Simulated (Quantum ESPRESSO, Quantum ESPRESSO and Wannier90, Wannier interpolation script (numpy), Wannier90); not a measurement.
# Turning the moments of 1T VSSe monolayer

The moments of 1T VSSe monolayer are set along different axes. Does the Hall vector follow them, and does its size change?

Program: Quantum ESPRESSO and Wannier90. Level of theory: PBE, plane waves, spinors with spin–orbit coupling; Wannier interpolation. Results are calculated unless marked as measured.

## (1) Set-up

The cell holds 3 atoms: 1 V, 1 S and 1 Se. Cell: a = 3.643 Å, b = 3.643 Å, c = 16.060 Å, α = 90.0°, β = 90.0°, γ = 120.0°. own sheet built from covalent radii, 13 A of vacuum; start for a relaxation. Vacuum lies along c.

 

## (2) Coarse relaxation

The built sheet is only a guess, so atoms and in-plane cell are relaxed first, cheaply: no spin–orbit coupling and a coarse mesh. The height of the cell is held.

The input, relax.in:

```
&control
  calculation = 'vc-relax', prefix = 'w', outdir = './tmp', pseudo_dir = './pseudo', forc_conv_thr = 2e-03, etot_conv_thr = 1e-5, nstep = 45
/
&system
  ibrav = 0, nat = 3, ntyp = 3
  ecutwfc = 77
  occupations = 'smearing', smearing = 'fd', degauss = 0.003675
  nspin = 2
  starting_magnetization(1) = 0.231
/
&electrons
  conv_thr = 1e-09, mixing_beta = 0.4, electron_maxstep = 100
/
&ions
/
&cell
  cell_dofree = '2Dxy', press_conv_thr = 2.0
/
CELL_PARAMETERS angstrom
 3.6426600000 0.0000000000 0.0000000000
 -1.8213300000 3.1546360000 0.0000000000
 0.0000000000 0.0000000000 16.0600000000
ATOMIC_SPECIES
 V 1.0 V.upf
 S 1.0 S.upf
 Se 1.0 Se.upf
ATOMIC_POSITIONS crystal
 V 0.0000000000 0.0000000000 0.5051933200
 S 0.3333333300 0.6666666700 0.5925844300
 Se 0.6666666700 0.3333333300 0.4022222500
K_POINTS automatic
 5 5 1 0 0 0
```

On the command line:

```console
$ OMP_NUM_THREADS=1 mpirun -n 4 pw.x -nk 4 -in relax.in > relax.out
```

The program printed:

```text
[excerpt: banner, timings and solver notes left out]
Program PWSCF v.7.5 starts
     bravais-lattice index     =            0
     lattice parameter (alat)  =       6.8836  a.u.
     unit-cell volume          =    1245.4034 (a.u.)^3
     number of atoms/cell      =            3
     number of atomic types    =            3
     number of electrons       =        35.00
     number of Kohn-Sham states=           22
[...]
Called by *egterg:
     Called by h_psi:
                                        0.00s GPU  (    2526 calls)
     General routines
     Parallel routines
=------------------------------------------------------------------------------=
   JOB DONE.
=------------------------------------------------------------------------------=
=------------------------------------------------------------------------------=
   JOB DONE.
=------------------------------------------------------------------------------=
[key lines of the parts left out:]
!    total energy              =    -412.33662969 Ry
total magnetization       =     0.68 Bohr mag/cell
the Fermi energy is     0.6151 ev
convergence has been achieved in  18 iterations
```

Run time: 6.9 min. Hardware: 4 MPI ranks of Arm Neoverse V1, shared host; 27 min of CPU time.

Over 15 geometries the lattice constant goes from 3.643 to 3.269 Å and the thickness between the outer atoms from 3.06 to 3.04 Å; the total force ends at 0.001 eV/Å.

## (3) Relaxation

A finer mesh and a tighter force limit carry the relaxation on; a new start also renews the basis for the changed cell.

The input, relax.in:

```
&control
  calculation = 'vc-relax', prefix = 'w', outdir = './tmp', pseudo_dir = './pseudo', forc_conv_thr = 4e-04, etot_conv_thr = 1e-5, nstep = 45
/
&system
  ibrav = 0, nat = 3, ntyp = 3
  ecutwfc = 77
  occupations = 'smearing', smearing = 'fd', degauss = 0.003675
  nspin = 2
  starting_magnetization(1) = 0.231
/
&electrons
  conv_thr = 1e-09, mixing_beta = 0.4, electron_maxstep = 100
/
&ions
/
&cell
  cell_dofree = '2Dxy', press_conv_thr = 0.5
/
CELL_PARAMETERS angstrom
 3.2691894936 0.0000000000 0.0000000000
 -1.6345947468 2.8312011512 0.0000000000
 0.0000000000 0.0000000000 16.0600000000
ATOMIC_SPECIES
 V 1.0 V.upf
 S 1.0 S.upf
 Se 1.0 Se.upf
ATOMIC_POSITIONS crystal
 V 0.0000000000 0.0000000000 0.5052443881
 S 0.3333333333 0.6666666667 0.5921089551
 Se 0.6666666667 0.3333333333 0.4026466568
K_POINTS automatic
 8 8 1 0 0 0
```

The program printed:

```text
[excerpt: banner, timings and solver notes left out]
[banner, memory and clock lines left out]
     bravais-lattice index     =            0
     lattice parameter (alat)  =       6.1779  a.u.
     unit-cell volume          =    1003.1202 (a.u.)^3
     number of atoms/cell      =            3
     number of atomic types    =            3
     number of electrons       =        35.00
[...]
-0.00000340   0.00000000   0.00000000           -0.50        0.00        0.00
   0.00000000  -0.00000340   0.00000000            0.00       -0.50        0.00
  -0.00000000  -0.00000000  -0.00001397           -0.00       -0.00       -2.06
     XML data file, charge density, pseudopotentials, collected wavefunctions
                                        0.00s GPU  (    1105 calls)
                                        0.00s GPU  (    1105 calls)
[key lines of the parts left out:]
!    total energy              =    -412.33719010 Ry
total magnetization       =     0.70 Bohr mag/cell
the Fermi energy is     0.6807 ev
convergence has been achieved in  18 iterations
```

The job ended after 2.3 min (4 MPI ranks).

Over 3 geometries the lattice constant goes from 3.269 to 3.268 Å and the thickness between the outer atoms from 3.04 to 3.04 Å; the total force ends at 0.01 eV/Å.

## (4) The state with spin–orbit coupling, Quantum ESPRESSO

Anomalous and spin Hall currents need spin–orbit coupling here, so the states are spinors from the start. The run fixes the density and the energy scale for the windows of the Wannier step. With the coupling on, the direction of the moments lowers the symmetry and decides which components may be finite.

Starting order: parallel moments, majority spin along (0.00, 0.00, 1.00).

The input, scf.in:

```
&control
  calculation = 'scf', prefix = 'w', outdir = './tmp', pseudo_dir = './pseudo'
/
&system
  ibrav = 0, nat = 3, ntyp = 3
  ecutwfc = 58
  occupations = 'smearing', smearing = 'fd', degauss = 0.003675
  nbnd = 49
  noncolin = .true., lspinorb = .true.
  starting_magnetization(1) = 0.231, angle1(1) = 0.0000, angle2(1) = 0.0000
/
&electrons
  conv_thr = 1e-09, mixing_beta = 0.4, mixing_mode = 'local-TF', electron_maxstep = 100
/
CELL_PARAMETERS angstrom
 3.26799452 0.00000000 0.00000000
 -1.63399726 2.83016627 0.00000000
 0.00000000 0.00000000 16.06000000
ATOMIC_SPECIES
 V 1.0 V.upf
 S 1.0 S.upf
 Se 1.0 Se.upf
ATOMIC_POSITIONS crystal
 V 0.00000000 0.00000000 0.50511847
 S 0.33333333 0.66666667 0.59208867
 Se 0.66666667 0.33333333 0.40279286
K_POINTS automatic
 7 7 1 0 0 0
```

On the command line:

```console
$ OMP_NUM_THREADS=1 mpirun -n 4 pw.x -nk 4 -in scf.in > scf.out
```

The program printed:

```text
[excerpt: banner, timings and solver notes left out]
[banner, memory and clock lines left out]
     bravais-lattice index     =            0
     lattice parameter (alat)  =       6.1756  a.u.
     unit-cell volume          =    1002.3870 (a.u.)^3
     number of atoms/cell      =            3
     number of atomic types    =            3
     number of electrons       =        35.00
[...]
xc contribution           =     -77.53050657 Ry
     ewald contribution        =     393.85517832 Ry
     total magnetization       =     0.00    -0.00     0.73 Bohr mag/cell
     absolute magnetization    =     0.99 Bohr mag/cell
     convergence has been achieved in  17 iterations
     XML data file, charge density, pseudopotentials, collected wavefunctions
                                        0.00s GPU  (     293 calls)
                                        0.00s GPU  (     293 calls)
[key lines of the parts left out:]
!    total energy              =    -412.08491733 Ry
the Fermi energy is     0.5890 ev
```

Run time: 82 s. Hardware: 4 MPI ranks.

This step gave:

| Property | Result |
| --- | --- |
| Fermi energy | 0.589 eV |
| magnetization | 0, 0, 0.73 μB |
| absolute magnetization | 0.99 μB |

The largest moment ends at 0.68 μB, far under the largest typed one.

## (5) States on the Wannier mesh

This interface needs every point of a uniform mesh, without symmetry, and many empty states for the outer window.

The input, nscf.in:

```
&control
  calculation = 'nscf', prefix = 'w', outdir = './tmp', pseudo_dir = './pseudo', verbosity = 'low'
/
&system
  ibrav = 0, nat = 3, ntyp = 3
  ecutwfc = 58
  occupations = 'smearing', smearing = 'fd', degauss = 0.003675
  nbnd = 112
  noncolin = .true., lspinorb = .true.
  starting_magnetization(1) = 0.231, angle1(1) = 0.0000, angle2(1) = 0.0000
  nosym = .true., noinv = .true.
/
&electrons
  conv_thr = 1e-09, mixing_beta = 0.4, mixing_mode = 'local-TF', electron_maxstep = 100, diago_full_acc = .true.
/
CELL_PARAMETERS angstrom
 3.26799452 0.00000000 0.00000000
 -1.63399726 2.83016627 0.00000000
 0.00000000 0.00000000 16.06000000
ATOMIC_SPECIES
 V 1.0 V.upf
 S 1.0 S.upf
 Se 1.0 Se.upf
ATOMIC_POSITIONS crystal
 V 0.00000000 0.00000000 0.50511847
 S 0.33333333 0.66666667 0.59208867
 Se 0.66666667 0.33333333 0.40279286
K_POINTS crystal
25
 0.0000000000 0.0000000000 0.0000000000 0.04000000
 0.0000000000 0.2000000000 0.0000000000 0.04000000
 0.0000000000 0.4000000000 0.0000000000 0.04000000
 ... (the rest of the uniform mesh)
```

On the command line:

```console
$ OMP_NUM_THREADS=1 mpirun -n 4 pw.x -nk 4 -in nscf.in > nscf.out
```

The program printed:

```text
[excerpt: banner, timings and solver notes left out]
[banner, memory and clock lines left out]
     bravais-lattice index     =            0
     lattice parameter (alat)  =       6.1756  a.u.
     unit-cell volume          =    1002.3870 (a.u.)^3
     number of atoms/cell      =            3
     number of atomic types    =            3
     number of electrons       =        35.00
     number of Kohn-Sham states=          112
     kinetic-energy cutoff     =      58.0000  Ry
     charge density cutoff     =     232.0000  Ry
[...]
14.9344  14.9690  15.2725  15.3193  15.5602  15.5675  15.8650  15.9046
    16.1866  16.2117  16.3847  16.4283  16.5573  16.5940  17.3544  17.3772
    18.4093  18.4350  18.8316  18.8723  19.0090  19.0523  19.8124  19.8897
    20.4461  20.4937  20.5194  20.5414  20.7488  20.8014  21.5832  21.6532
    21.7276  21.7866  21.9708  22.0584  23.3278  23.3780  23.6980  23.7505
     the Fermi energy is     0.6085 ev
     (compare with:     0.5890 eV, computed in scf)
     XML data file, pseudopotentials, collected wavefunctions
                                        0.00s GPU  (     448 calls)
                                        0.00s GPU  (     448 calls)
```

Wall time 5.4 min (4 MPI ranks); 21 min of CPU time.

## (6) The interface to Wannier90

Overlaps between neighbouring points give spreads and the position operator; the spin matrices serve the spin current.

The input, pw2wan.in:

```
&inputpp
  outdir = './tmp', prefix = 'w', seedname = 'w'
  write_mmn = .true., write_amn = .true., write_spn = .true., spn_formatted = .true.
/
```

On the command line:

```console
$ OMP_NUM_THREADS=1 mpirun -n 4 pw2wannier90.x -in pw2wan.in > pw2wannier90.out
```

The program printed:

```text
[excerpt: banner, timings and solver notes left out]
[banner, memory and clock lines left out]
     Reading nscf_save data
     ./tmp/w.save/
     IMPORTANT: XC functional enforced from input :
     Exchange-correlation= PBE
                           (   1   4   3   4   0   0   0)
     Any further DFT definition will be discarded
     Please, verify this is what you really want
     Check: negative core charge=   -0.000002
     Reading collected, re-writing distributed wavefunctions
      Spin CASE ( non-collinear )
  Wannier mode is: standalone
  -----------------
[...]
0.000000    0.000000    2.482326  0  1  1    1.000000
[... cut ...]
  *** Compute  A projections
  Number of local k points =       25
  AMN calculated
  ---------------
  *** Compute  M
  ---------------
  Number of local k points =       25
  MMN calculated
  ------------------
  *** Compute  Spin
  ------------------
  Number of local k points =       25
  SPIN calculated
  *** Orbital terms are not computed
  *** SHC terms are not computed
  ----------------
  *** Write bands
  ----------------
  *** Plot info is not printed
  *** Parity info is not printed
  ------------
  *** Stop pp
  ------------
     Internal routines:
     Internal routines:
```

Elapsed: 34 s, on 4 MPI ranks; 2.2 min of CPU time.

## (7) Wannier90

The subspace is chosen for smoothness across the zone with the frozen states kept; with no localisation steps the functions are the projections of the trial orbitals on that subspace.

The input, w.win:

```
num_wann = 28
num_bands = 94
exclude_bands = 1-18
dis_win_max = 22.7
dis_froz_max = 3.59
dis_num_iter = 100
dis_conv_tol = 1e-7
dis_mix_ratio = 0.8
num_iter = 0
conv_tol = 1e-6
conv_window = 4
num_print_cycles = 50
guiding_centres = true
spinors = true
spn_formatted = true
write_u_matrices = true
begin projections
f=0.000000,0.000000,0.505118:s;d
f=0.333333,0.666667,0.592089:s;p
f=0.666667,0.333333,0.402793:s;p
end projections
begin unit_cell_cart
ang
 3.26799452 0.00000000 0.00000000
 -1.63399726 2.83016627 0.00000000
 0.00000000 0.00000000 16.06000000
end unit_cell_cart
begin atoms_frac
V 0.00000000 0.00000000 0.50511847
S 0.33333333 0.66666667 0.59208867
Se 0.66666667 0.33333333 0.40279286
end atoms_frac
mp_grid = 5 5 1
begin kpoints
 0.0000000000 0.0000000000 0.0000000000
 0.0000000000 0.2000000000 0.0000000000
 0.0000000000 0.4000000000 0.0000000000
 ... (the rest of the uniform mesh)
end kpoints
```

On the command line:

```console
$ OMP_NUM_THREADS=1 mpirun -n 4 wannier90.x w > wannier90.out
```

The program printed:

```text
[excerpt: banners, tables of k-points and intermediate centres left out]
                                    SYSTEM
                                    ------
                              Lattice Vectors (Ang)
                    a_1     3.267995   0.000000   0.000000
                    a_2    -1.633997   2.830166   0.000000
                    a_3     0.000000   0.000000  16.060000
                   Unit Cell Volume:     148.53842  (Ang^3)
                        Reciprocal-Space Vectors (Ang^-1)
                    b_1     1.922643   1.110038  -0.000000
[...]
 All done: wannier90 exiting
```

Wannier90's subspace iteration was stopped at its cap, which is common practice; the check of the interpolation is the first test of the model.

Read from the output:

```
gauge-invariant spread : 26.76 Å²
diagonal spread        : 0.04003 Å²
off-diagonal spread    : 11.59 Å²
total spread           : 38.39 Å²
```

Interpolated by postw90 (geninterp) along a path through the zone, the model misses the run's bands near the Fermi energy by 8.8 meV r.m.s. (36 meV at most).

[end of part 1 of 2]

[Logs and program files are shortened in this print: banners, set-up blocks, solver, clock and traceback lines can be left out without a mark of their own.]

[Logs are printed without paths, hosts, clocks, repeated set-up lines and the standing remarks that a program may print on its own settings, such as how far it seeks lower states.]

[Hosts, paths, dates, database ids (printed as entryN), source tags and the programs' standing remarks are cut or masked in the printed files.]

[Where a cell is said to come from a database of computed structures, the database is the Materials Project.]

[Lattice constants of own cells that a recipe calls measured were typed without a cited source.]
